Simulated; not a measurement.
# SiC/NbC: a contact from a semiconductor to a metal

Is SiC/NbC a contact for electrons or for holes? The semiconductor is SiC zinc blende(111), undoped, with its far face capped by hydrogen, and the metal is NbC rock salt(111), in direct contact. After relaxation the nearest pair at the metal is Nb–Si at 3.01 Å, at a slant. The common net has a side of 3.097 Å, which strains the semiconductor by +0.0 % and the metal by -2.7 %, against typed lattice constants near PBE's. The first steps treat the bulk crystals alone.

Main program and level: unnamed code; PBE DFT, plane waves, PAW files, in the first sound run; inputs show where later runs differ.

## (1) Starting point

It takes space group F-43m (No. 216, cubic). Conventional cell: a = 4.380 Å, b = 4.380 Å, c = 4.380 Å, α = 90.00°, β = 90.00°, γ = 90.00°. Nearest to Si lie 4 C at 1.90 Å. Nearest to C lie 4 Si at 1.90 Å. Farther neighbours are not listed.

## (2) The strained electrode, electrode SiC zinc blende(111)

The electrode is held to the junction's net and relaxed along the normal; its spacing is used for the ideal lead layers.

The input, input.yaml:

```yaml
crystal:
  lattice:
    - [3.097, 0.0, 0.0]
    - [-1.5485, 2.6820806755, 0.0]
    - [0.0, 0.0, 7.5866014998]
  atoms:
    - { symbol: Si, position: [0.0, 0.0, 0.0] }
    - { symbol: C, position: [0.0, 0.0, 0.25] }
    - { symbol: Si, position: [0.3333333333, 0.6666666667, 0.3333333333] }
    - { symbol: C, position: [0.3333333333, 0.6666666667, 0.5833333333] }
    - { symbol: Si, position: [0.6666666667, 0.3333333333, 0.6666666667] }
    - { symbol: C, position: [0.6666666667, 0.3333333333, 0.9166666667] }
kpoints:
  mp_grid: { grid: [12, 12, 4] }
scf:
  occupations: { method: fermi_dirac, width: 0.1 }
  max_iter: 150
hamiltonian:
  xc: pbe
relax:
  f_tol: 0.01
  max_steps: 40
  cell: { fix: [a, b, angles] }
```

Run with:

```
$ dft run input.yaml --threads 4 --pin off --max-ram 12288MiB --backend cpu --events-out ev --progress --plain --runs-dir out
```

Numbers of over 12 decimals in the logs are rounded to 6 here.

The log of the run:

```text
Engine: dft, aarch64-unknown-linux-gnu
Pseudopotentials: kind: paw
Pseudopotential: Si, paw, valence charge 4, recommended cutoff 420 eV (normal), Si.paw
Pseudopotential: C, paw, valence charge 4, recommended cutoff 420 eV (normal), C.paw
Functional definition: PBE
  parameter kappa = 0.804
  parameter beta = 0.066725
  exchange = pbe_x(kappa = kappa, mu = beta*pi^2/3)
  correlation = pbe_c(beta = beta)
Crystal: 6 atoms, lattice volume = 63.017 Å³
Basis set: ecut = 420 eV, 1225 PW (Γ), exchange–correlation on 48×48×108 points (8 copies of the dense FFT grid, shifted against one another)
Bands: 18, of which v1, the nominal top of the filled ones, is band 12 counted from 1 (11 counted from 0)
Symmetry: 18 space group operations
Space group: R3m (ITA 160), of the structure as read, at distance tolerance 4.0e-5 Å
k-points: 69 of 576 (time reversal used)
Non-local potential: Si, projectors of the file, l = 0: 2, l = 1: 2, l = 2: 2
Non-local potential: C, projectors of the file, l = 0: 2, l = 1: 2, l = 2: 1
PAW form: soft (Blöchl's): semilocal exchange-correlation on the pseudo side does not see the compensation charge
PAW one-centre angular grid: Si, 110 points (default); XC on 64 Gauss nodes
PAW one-centre angular grid: C, 110 points (default); XC on 64 Gauss nodes
Initial density: superposition of atomic densities (neutral atoms: chi_scale 0, normalization atom), corrected by the library's trained network
Initial wavefunctions: pseudopotential atomic-orbital guess
Functional: x = pbe(κ = 0.804, μ = 0.219515), c = pbe(β = 0.066725)
SCF iter   1: F=—  HF=-2661.480583 eV  |F-HF|=—  |Δ(HF+E_count)|=         —  Δρ=2.38e-3  dr2=3.80e-3  ethr=1.77e-3  ⟨swp⟩=5.7  Hψ=7146  notcnv=0
preconditioner: auto → none  [insulator: Δε(μ)=1.348 eV  Ē_g=11.854 eV  σ=0.100 eV  W_gap=1.00  n_scr=4 (ndim 8)  ℏωp=22.9 eV  f_vac=0.000  D(μ)=0.00/eV (n_scr^D=0)  ε∞_Penn≈4.7]
SCF iter   2: F=—  HF=-2661.480514 eV  |F-HF|=—  |Δ(HF+E_count)|=   6.86e-5  Δρ=5.54e-4  dr2=5.85e-5  ethr=1.58e-5  ⟨swp⟩=2.3  Hψ=2590  notcnv=0
SCF iter   3: F=—  HF=-2661.480679 eV  |F-HF|=—  |Δ(HF+E_count)|=   1.65e-4  Δρ=2.58e-4  dr2=1.20e-5  ethr=2.44e-7  ⟨swp⟩=2.8  Hψ=1980  notcnv=0
iter 4 did not close the SCF: its close was put off for the readings that it lacked (scf_convergence_deferred on its scf_iter line)
SCF iter   4: F=-2661.480725 eV  HF=-2661.480725 eV  |F-HF|=1.88e-7  |Δ(HF+E_count)|=   4.61e-5  Δρ=1.36e-5  dr2=5.17e-8  ethr=5.01e-8  ⟨swp⟩=2.0  Hψ=1946  notcnv=0
iter 5 did not close the SCF: its close was put off for the readings that it lacked (scf_convergence_deferred on its scf_iter line)
SCF iter   5: F=-2661.480725 eV  HF=-2661.480725 eV  |F-HF|=7.41e-10  |Δ(HF+E_count)|=   2.12e-7  Δρ=1.49e-6  dr2=9.24e-10  ethr=2.16e-10  ⟨swp⟩=2.0  Hψ=1968  notcnv=0
SCF iter   6: F=-2661.480725 eV  HF=-2661.480725 eV  |F-HF|=3.09e-11  |Δ(HF+E_count)|=  8.72e-10  Δρ=2.40e-7  dr2=2.16e-11  ethr=3.85e-12  ⟨swp⟩=1.4  Hψ=3467  notcnv=0
SCF 1 converged in 6 iterations: F = -2661.480725 eV  dr2 = 2.16e-11
  greatest PAW one-centre occupation: 0.643 electrons in one spin orbital (limit 2), on the C atom at site 5 (counted from 0), in its partial waves of l = 0
relax step   1: F+E_penalty+E_count = -2661.48072521 eV  Δ(F+E_penalty+E_count) = +0.000e0 eV  max|allowed force component| = 6.019e-4 eV/Å  Δτ_max = 0.0000 Å  P = -0.028 GPa  Ω = 63.017 Å³  fix = [a, b, alpha, beta, gamma]  reactions: a -0.015, b -0.015 GPa  (6 SCF iters, dr2 threshold 1.00e-7 eV, accepted)
Crystal: 6 atoms, lattice volume = 63.013 Å³
Initial density: handed on by an earlier stage of this run
Initial wavefunctions: those handed on with the density
iter 1 solved again at ethr=1.37e-9 eV; its pass at ethr=3.10e-3 eV (dr2=3.29e-7 eV) is discarded
SCF iter   1: F=—  HF=-2661.480711 eV  |F-HF|=—  |Δ(HF+E_count)|=         —  Δρ=2.20e-5  dr2=3.34e-7  ethr=1.37e-9  ⟨swp⟩=2.7  Hψ=6870  notcnv=0
preconditioner: auto → none  [insulator: Δε(μ)=1.373 eV  Ē_g=11.864 eV  σ=0.100 eV  W_gap=1.00  n_scr=4 (ndim 8)  ℏωp=22.9 eV  f_vac=0.000  D(μ)=0.00/eV (n_scr^D=0)  ε∞_Penn≈4.7]
SCF iter   2: F=—  HF=-2661.480735 eV  |F-HF|=—  |Δ(HF+E_count)|=   2.39e-5  Δρ=5.92e-6  dr2=1.72e-8  ethr=1.37e-9  ⟨swp⟩=2.0  Hψ=2070  notcnv=0
iter 3 did not close the SCF: its close was put off for the readings that it lacked (scf_convergence_deferred on its scf_iter line)
SCF iter   3: F=-2661.480735 eV  HF=-2661.480735 eV  |F-HF|=8.64e-11  |Δ(HF+E_count)|=   4.45e-9  Δρ=1.91e-6  dr2=1.30e-9  ethr=7.19e-11  ⟨swp⟩=2.1  Hψ=2054  notcnv=0
iter 4 did not close the SCF: its close was put off for the readings that it lacked (scf_convergence_deferred on its scf_iter line)
SCF iter   4: F=-2661.480735 eV  HF=-2661.480735 eV  |F-HF|=1.64e-11  |Δ(HF+E_count)|=  2.50e-11  Δρ=3.09e-7  dr2=2.37e-11  ethr=5.40e-12  ⟨swp⟩=2.0  Hψ=2072  notcnv=0
iter 5 did not close the SCF: its close was put off for the readings that it lacked (scf_convergence_deferred on its scf_iter line)
SCF iter   5: F=-2661.480735 eV  HF=-2661.480735 eV  |F-HF|=9.09e-13  |Δ(HF+E_count)|=  1.86e-11  Δρ=2.91e-8  dr2=3.26e-13  ethr=1.00e-12  ⟨swp⟩=1.0  Hψ=1242  notcnv=0
iter 6 did not close the SCF: its close was put off for the readings that it lacked (scf_convergence_deferred on its scf_iter line)
SCF iter   6: F=-2661.480735 eV  HF=-2661.480735 eV  |F-HF|=4.55e-13  |Δ(HF+E_count)|=  4.55e-13  Δρ=5.73e-9  dr2=1.10e-14  ethr=1.00e-12  ⟨swp⟩=1.0  Hψ=1242  notcnv=0
SCF iter   7: F=-2661.480735 eV  HF=-2661.480735 eV  |F-HF|=0.00e0  |Δ(HF+E_count)|=  1.36e-12  Δρ=1.24e-9  dr2=7.56e-16  ethr=1.00e-12  ⟨swp⟩=1.0  Hψ=2760  notcnv=0
SCF 2 converged in 7 iterations: F = -2661.480735 eV  dr2 = 7.56e-16
relax step   2: F+E_penalty+E_count = -2661.48073472 eV  Δ(F+E_penalty+E_count) = -9.504e-6 eV  max|allowed force component| = 1.022e-3 eV/Å  Δτ_max = 0.0000 Å  P = -0.011 GPa  Ω = 63.013 Å³  energy of the carried Pulay correction = +8.637e-6 eV  fix = [a, b, alpha, beta, gamma]  reactions: a -0.010, b -0.010 GPa  (7 SCF iters, dr2 threshold 7.10e-9 eV, accepted)
Initial wavefunctions: pseudopotential atomic-orbital guess (no wavefunctions were taken with the density)
iter 1 solved again at ethr=7.88e-8 eV; its pass at ethr=3.10e-3 eV (dr2=1.89e-5 eV) is discarded
SCF iter   1: F=—  HF=-2661.480711 eV  |F-HF|=—  |Δ(HF+E_count)|=         —  Δρ=4.10e-6  dr2=4.73e-9  ethr=7.88e-8  ⟨swp⟩=3.0  Hψ=10492  notcnv=0
eigensolver tolerance schedule: the retry pair's looser diagonalisation over-reported the residual by 3996.91 of it (diagonalisation noise at 0.11 of the residual, at the tolerance the schedule requests for it); recorded, not acted on — ethr = c·dr2/N_el stays at c = 1.0e-1
SCF iter   2: F=—  HF=-2661.480735 eV  |F-HF|=—  |Δ(HF+E_count)|=   2.40e-5  Δρ=2.24e-6  dr2=1.79e-9  ethr=1.97e-11  ⟨swp⟩=3.0  Hψ=2815  notcnv=0
SCF iter   3: F=—  HF=-2661.480735 eV  |F-HF|=—  |Δ(HF+E_count)|=  2.13e-10  Δρ=1.44e-6  dr2=6.54e-10  ethr=7.44e-12  ⟨swp⟩=1.0  Hψ=1242  notcnv=0
SCF iter   4: F=—  HF=-2661.480735 eV  |F-HF|=—  |Δ(HF+E_count)|=  4.27e-11  Δρ=9.20e-7  dr2=2.44e-10  ethr=2.73e-12  ⟨swp⟩=1.0  Hψ=1242  notcnv=0
SCF iter   5: F=—  HF=-2661.480735 eV  |F-HF|=—  |Δ(HF+E_count)|=  1.82e-12  Δρ=7.00e-7  dr2=1.37e-10  ethr=1.02e-12  ⟨swp⟩=1.0  Hψ=1242  notcnv=0
SCF iter   6: F=—  HF=-2661.480735 eV  |F-HF|=—  |Δ(HF+E_count)|=  9.09e-13  Δρ=5.39e-7  dr2=8.16e-11  ethr=1.00e-12  ⟨swp⟩=1.0  Hψ=1242  notcnv=0
iter 7 did not close the SCF: its close was put off for the readings that it lacked (scf_convergence_deferred on its scf_iter line)
SCF iter   7: F=-2661.480735 eV  HF=-2661.480735 eV  |F-HF|=1.82e-12  |Δ(HF+E_count)|=  9.09e-13  Δρ=2.86e-7  dr2=2.31e-11  ethr=1.00e-12  ⟨swp⟩=1.0  Hψ=1242  notcnv=0
iter 8 did not close the SCF: its close was put off for the readings that it lacked (scf_convergence_deferred on its scf_iter line)
SCF iter   8: F=-2661.480735 eV  HF=-2661.480735 eV  |F-HF|=4.55e-13  |Δ(HF+E_count)|=  9.09e-13  Δρ=1.04e-7  dr2=3.04e-12  ethr=1.00e-12  ⟨swp⟩=1.0  Hψ=1242  notcnv=0
iter 9 did not close the SCF: its close was put off for the readings that it lacked (scf_convergence_deferred on its scf_iter line)
SCF iter   9: F=-2661.480735 eV  HF=-2661.480735 eV  |F-HF|=4.55e-13  |Δ(HF+E_count)|=  9.09e-13  Δρ=3.64e-8  dr2=3.63e-13  ethr=1.00e-12  ⟨swp⟩=1.0  Hψ=1242  notcnv=0
iter 10 did not close the SCF: its close was put off for the readings that it lacked (scf_convergence_deferred on its scf_iter line)
SCF iter  10: F=-2661.480735 eV  HF=-2661.480735 eV  |F-HF|=1.36e-12  |Δ(HF+E_count)|=  4.55e-13  Δρ=3.81e-10  dr2=8.67e-17  ethr=1.00e-12  ⟨swp⟩=1.0  Hψ=1242  notcnv=0
SCF iter  11: F=-2661.480735 eV  HF=-2661.480735 eV  |F-HF|=9.09e-13  |Δ(HF+E_count)|=  9.09e-13  Δρ=4.02e-10  dr2=8.26e-17  ethr=1.00e-12  ⟨swp⟩=1.0  Hψ=2766  notcnv=0
SCF 3 converged in 11 iterations: F = -2661.480735 eV  dr2 = 8.26e-17
relax step   3: F+E_penalty+E_count = -2661.48073472 eV  Δ(F+E_penalty+E_count) = +2.274e-12 eV  max|allowed force component| = 1.022e-3 eV/Å  Δτ_max = 0.0000 Å  P = -0.012 GPa  Ω = 63.013 Å³  fix = [a, b, alpha, beta, gamma]  reactions: a -0.011, b -0.011 GPa  stress off target by 1.37e-2 GPa on what of the cell is left free  SCF on the basis re-selected at this cell (its energy is not comparable with the rows above)  (11 SCF iters)
basis re-selected at this cell: Δ(F+E_penalty+E_count) = +2.274e-12 eV, ΔP = -0.000 GPa vs the last step (what re-selecting the basis moved, of the pressure what is left beyond the Pulay correction that the steps carried, after the strain that the cell walked since its last selection, with what the two solves' SCF thresholds leave and, on support functions, any second-order correction that the steps lacked; it is no  [...]
SCF converged after 11 iterations
Free energy (F): -2661.480735 eV
Harris-Foulkes:  -2661.480735 eV  (|F-HF|=9.09e-13)
Internal energy: -2661.480680 eV  (E = F + TS)
E sigma→0 (E₀):  -2661.480708 eV
Entropy (-TS):   -0.000054 eV (-0.009 meV/atom)
Fermi energy:    10.071551 eV
--- Per-component energies (eV) ---
  E_band       = 82.509951
  E_kinetic    = 404.742827
  E_local      = -315.956988  (includes V_loc(G=0)·N_el)
  E_nonlocal   = 154.990211
  E_hartree    = 96.611039
  E_xc         = -315.708293
  E_vxc        = -327.066085  (∫ρ·V_xc dr)
  E_paw        = -1836.062422  (= ΣΔE_a)
  E_vpaw       = -27.422126  (= ΣTr[D̂ρ^β])
  E_aug_tail   = 0.000034  (compensation charges beyond the density's cutoff)
  E_ewald      = -850.097088
  E_smearing   = -0.000054  (= −TS)
  E_closure    = 0.000000  (closes the sum)
  Σ components = -2661.480735   (vs F -2661.480735, Δ=0.00e0)
--- Forces (eV/Å), atoms counted from 1 ---
  atom   1  Si    -0.00000000     0.00000000     0.00102225
  atom   2  C      0.00000000    -0.00000000    -0.00102214
  atom   3  Si    -0.00000000     0.00000000     0.00102225
  atom   4  C      0.00000000    -0.00000000    -0.00102214
  atom   5  Si    -0.00000000     0.00000000     0.00102225
  atom   6  C      0.00000000    -0.00000000    -0.00102214
  max |Σ_I F_I| component: 3.54e-7 eV/Å
--- Stress (GPa, compression-positive) ---
       -0.010601       0.000000      -0.000000
        0.000000      -0.010601      -0.000000
       -0.000000      -0.000000      -0.013740
  P = ⅓ Tr σ = -0.0116 GPa (-0.116 kbar)
--- Relaxed structure (2 steps of the walk, 2 accepted, 1 SCFs on fresh bases) ---
  F+E_penalty+E_count = -2661.48073472 eV   max|allowed force component| = 1.022e-3 eV/Å   (the final SCF, on the basis selected at the relaxed cell)
  cell:  # Å, volume = 63.0125 Å³
    - [3.097000, 0, 0]
    - [-1.548500, 2.682081, 0]
    - [0, 0, 7.586017]
  atoms:
    - { symbol: Si, position: [0, 0, -3.873759538431512e-6] }
    - { symbol: C, position: [0, 0, 0.250004] }
    - { symbol: Si, position: [0.333333, 0.666667, 0.333329] }
    - { symbol: C, position: [0.333333, 0.666667, 0.583337] }
    - { symbol: Si, position: [0.666667, 0.333333, 0.666663] }
    - { symbol: C, position: [0.666667, 0.333333, 0.916671] }
```

Elapsed: 6.8 s, on 4 threads of Arm Neoverse V1, shared host; peak memory 0.42 GiB; 26 s of CPU time.

Little changed from the start: no atom moved by 0.005 Å and no cell edge by 0.1 %.

Numbers from this step:

```yaml
free_energy: -2661.4807 eV
fermi_energy: 10.07 eV
pressure: -0.01165 GPa
```

## (3) The strained electrode, electrode NbC rock salt(111)

System of this step: NbC. The structure is trigonal, space group R-3m (No. 166). The conventional cell has a = 3.097 Å, b = 3.097 Å, c = 7.940 Å, α = 90.00°, β = 90.00°, γ = 120.00°. Nearest to Nb lie 6 C at 2.22 Å. Nearest to C lie 6 Nb at 2.22 Å. Farther neighbours are not listed.

The electrode is held to the junction's net and relaxed along the normal; its spacing is used for the ideal lead layers.

input.yaml, the sections that differ from step 2:

```yaml
crystal:
  lattice:
    - [3.097, 0.0, 0.0]
    - [-1.5485, 2.6820806755, 0.0]
    - [0.0, 0.0, 7.9399398645]
  atoms:
    - { symbol: Nb, position: [0.0, 0.0, 0.0] }
    - { symbol: C, position: [0.3333333333, 0.6666666667, 0.1666666667] }
    - { symbol: Nb, position: [0.6666666667, 0.3333333333, 0.3333333333] }
    - { symbol: C, position: [0.0, 0.0, 0.5] }
    - { symbol: Nb, position: [0.3333333333, 0.6666666667, 0.6666666667] }
    - { symbol: C, position: [0.6666666667, 0.3333333333, 0.8333333333] }
# kpoints, scf, hamiltonian, relax: as in step 2
```

The log of the run:

```text
[...]
Crystal: 6 atoms, lattice volume = 65.952 Å³
Basis set: ecut = 420 eV, 1263 PW (Γ), exchange–correlation on 48×48×108 points (8 copies of the dense FFT grid, shifted against one another)
Bands: 32, of which v1, the nominal top of the filled ones, is band 26 counted from 1 (25 counted from 0)
Symmetry: 36 space group operations
[...]
k-points: 69 of 576
[...]
SCF iter   1: F=—  HF=-14412.838147 eV  |F-HF|=—  |Δ(HF+E_count)|=         —  Δρ=3.90e-3  dr2=1.23e-2  ethr=1.77e-3  ⟨swp⟩=5.0  Hψ=8850  notcnv=0
[...]
SCF iter   6: F=-14412.834912 eV  HF=-14412.834912 eV  |F-HF|=8.48e-10  |Δ(HF+E_count)|=   1.36e-8  Δρ=1.98e-6  dr2=2.55e-9  ethr=9.54e-11  ⟨swp⟩=1.8  Hψ=6937  notcnv=0
SCF 1 converged in 6 iterations: F = -14412.834912 eV  dr2 = 2.55e-9
[...]
relax step   1: F+E_penalty+E_count = -14412.83491210 eV  Δ(F+E_penalty+E_count) = +0.000e0 eV  max|allowed force component| = 3.385e-26 eV/Å  Δτ_max = 0.0000 Å  P = +8.311 GPa  Ω = 65.952 Å³  fix = [a, b, alpha, beta, gamma]  reactions: a +13.860, b +13.860 GPa  (6 SCF iters, dr2 threshold 1.00e-7 eV, accepted)
Crystal: 6 atoms, lattice volume = 65.355 Å³
[...]
SCF iter   5: F=-14412.836584 eV  HF=-14412.836584 eV  |F-HF|=3.69e-10  |Δ(HF+E_count)|=   9.00e-8  Δρ=4.76e-6  dr2=1.08e-8  ethr=1.18e-9  ⟨swp⟩=4.0  Hψ=6552  notcnv=0
SCF 2 converged in 5 iterations: F = -14412.836584 eV  dr2 = 1.08e-8
relax step   2: F+E_penalty+E_count = -14412.83658407 eV  Δ(F+E_penalty+E_count) = -1.672e-3 eV  max|allowed force component| = 2.220e-26 eV/Å  Δτ_max = 0.0000 Å  P = +11.385 GPa  Ω = 65.355 Å³  energy of the carried Pulay correction = +9.003e-4 eV  fix = [a, b, alpha, beta, gamma]  reactions: a +15.874, b +15.874 GPa  (5 SCF iters, dr2 threshold 6.00e-7 eV, accepted)
Crystal: 6 atoms, lattice volume = 65.632 Å³
[...]
SCF iter   4: F=-14412.838216 eV  HF=-14412.838216 eV  |F-HF|=6.32e-9  |Δ(HF+E_count)|=   5.08e-7  Δρ=1.65e-5  dr2=1.11e-7  ethr=1.18e-9  ⟨swp⟩=2.9  Hψ=9064  notcnv=0
SCF 3 converged in 4 iterations: F = -14412.838216 eV  dr2 = 1.11e-7
relax step   3: F+E_penalty+E_count = -14412.83821589 eV  Δ(F+E_penalty+E_count) = -1.632e-3 eV  max|allowed force component| = 4.776e-26 eV/Å  Δτ_max = 0.0000 Å  P = +9.942 GPa  Ω = 65.632 Å³  energy of the carried Pulay correction = +4.821e-4 eV  fix = [a, b, alpha, beta, gamma]  reactions: a +14.926, b +14.926 GPa  (4 SCF iters, dr2 threshold 6.00e-7 eV, accepted)
[...]
SCF iter   5: F=-14412.837797 eV  HF=-14412.837797 eV  |F-HF|=3.64e-12  |Δ(HF+E_count)|=  9.09e-11  Δρ=8.37e-8  dr2=2.32e-12  ethr=1.00e-12  ⟨swp⟩=4.0  Hψ=6771  notcnv=0
SCF 4 converged in 5 iterations: F = -14412.837797 eV  dr2 = 2.32e-12
relax step   4: F+E_penalty+E_count = -14412.83779694 eV  Δ(F+E_penalty+E_count) = +4.190e-4 eV  max|allowed force component| = 2.151e-26 eV/Å  Δτ_max = 0.0000 Å  P = +9.934 GPa  Ω = 65.632 Å³  fix = [a, b, alpha, beta, gamma]  reactions: a +14.922, b +14.922 GPa  stress off target by 3.98e-2 GPa on what of the cell is left free  SCF on the basis re-selected at this cell (its energy is not comparable with the rows above)  (5 SCF iters)
[...]
SCF converged after 5 iterations
Free energy (F): -14412.837797 eV
[...]
Internal energy: -14412.762221 eV  (E = F + TS)
E sigma→0 (E₀):  -14412.800009 eV
Entropy (-TS):   -0.075576 eV (-12.596 meV/atom)
Fermi energy:    19.227847 eV
[...]
--- Stress (GPa, compression-positive) ---
       14.921561      -0.000000       0.000000
        0.000000      14.921561       0.000000
        0.000000       0.000000      -0.039839
  P = ⅓ Tr σ = 9.9344 GPa (99.344 kbar)
--- Relaxed structure (3 steps of the walk, 3 accepted, 1 SCFs on fresh bases) ---
[...]
cell:  # Å, volume = 65.6319 Å³
    - [3.097000, 0, 0]
    - [-1.548500, 2.682081, 0]
    - [0, 0, 7.901367]
  atoms:
    - { symbol: Nb, position: [0, 0, 0] }
    - { symbol: C, position: [0.333333, 0.666667, 0.166667] }
    - { symbol: Nb, position: [0.666667, 0.333333, 0.333333] }
    - { symbol: C, position: [0, 0, 0.5] }
    - { symbol: Nb, position: [0.333333, 0.666667, 0.666667] }
    - { symbol: C, position: [0.666667, 0.333333, 0.833333] }
```

Elapsed: 6.8 s, on 4 threads; peak memory 0.44 GiB; 26 s of CPU time.

Relaxation path:

| step | energy less that of the first step (eV) | largest force component (eV/Å) | pressure (GPa) | volume (Å³) |
| --- | --- | --- | --- | --- |
| 1 | 0.0000 | 0.0000 | 8.31 | 65.95 |
| 2 | -0.0017 | 0.0000 | 11.38 | 65.36 |
| 3 | -0.0033 | 0.0000 | 9.94 | 65.63 |
| 4* | -0.0029 | 0.0000 | 9.93 | 65.63 |

Relaxation steps marked * repeat the geometry before them on a plane-wave basis chosen anew for their cell, so energy and pressure can jump there.

Forces are held to the 36 operations that the run works with; a distortion that breaks them can't arise in this run.

| conventional cell, symmetrised | before | after | change |
| --- | --- | --- | --- |
| a (Å) | 3.097 | 3.097 | -0.0 % |
| b (Å) | 3.097 | 3.097 | -0.0 % |
| c (Å) | 7.940 | 7.901 | -0.5 % |
| volume (Å³/atom) | 10.99 | 10.94 | -0.5 % |

The relaxed structure:

```xyz
6
Lattice="3.0970 0.0000 0.0000 -1.5485 2.6821 0.0000 0.0000 0.0000 7.9014" Properties=species:S:1:pos:R:3 pbc="T T T"
Nb    0.0000    0.0000    0.0000
C     0.0000    1.7881    1.3169
Nb    1.5485    0.8940    2.6338
C     0.0000    0.0000    3.9507
Nb    0.0000    1.7881    5.2676
C     1.5485    0.8940    6.5845
```

Numbers from this step:

| Property | Result |
| --- | --- |
| free energy | -14412.8378 eV |
| Fermi energy | 19.23 eV |
| pressure | 9.934 GPa |

(Continued in part 2 of 5.)

[Logs are printed without paths, hosts, clocks, repeated set-up lines and the standing remarks that a program may print on its own settings, such as how far it seeks lower states.]

[Hosts, paths, dates, database ids (printed as entryN), source tags and the programs' standing remarks are cut or masked in the printed files.]
